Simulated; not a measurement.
Computed results, one entry a study.

```cif
data_lusc3
_symmetry_space_group_name_H-M 'I4/mmm'
_symmetry_Int_Tables_number 139
_cell_length_a 4.6912
_cell_length_b 4.6912
_cell_length_c 9.3450
_cell_angle_alpha 90.000
_cell_angle_beta 90.000
_cell_angle_gamma 90.000
_cell_volume 205.66
loop_
_atom_site_label
_atom_site_type_symbol
_atom_site_symmetry_multiplicity
_atom_site_Wyckoff_symbol
_atom_site_fract_x
_atom_site_fract_y
_atom_site_fract_z
_atom_site_occupancy
Lu1 Lu 2 a 0.00000 0.00000 0.00000 1
Sc1 Sc 2 b 0.50000 0.50000 0.00000 1
Sc2 Sc 4 d 0.50000 0.00000 0.25000 1
_calc_subject 'A hypothetical structure for LuSc3'
_calc_method 'DFT, PBE, plane-wave PAW, files of the set soft_1, scalar-relativistic, no spin, cell and ions relaxed at zero pressure; PAW set soft_1 (and 1 further level or step)'
_calc_program 'unnamed code'
_calc_settings_of_one_run 'cutoff 420 eV, 8×8×8 k-mesh, Fermi-Dirac occupations, smearing width 0.05 eV, PAW set soft 1'
_calc_cost '2 runs, 29 s in all on 4 threads of Arm Neoverse V2, shared host (the runs of this entry)'
_calc_notes 'Bands cross the Fermi level, so it is a metal or semimetal at this level. Spin-orbit coupling is left out, which can matter for elements this heavy.'
_calc_space_group_relaxed 'I4/mmm'
_calc_conventional_cell 'a = 4.691, b = 4.691, c = 9.345 Å; α = 90.0°, β = 90.0°, γ = 90.0°'
_calc_volume_per_atom '25.71 Å³ (guess 24.08)'
```

[Logs are printed without paths, hosts, clocks, repeated set-up lines and the standing remarks that a program may print on its own settings, such as how far it seeks lower states.]

[Hosts, paths, dates, database ids (printed as entryN), source tags and the programs' standing remarks are cut or masked in the printed files.]
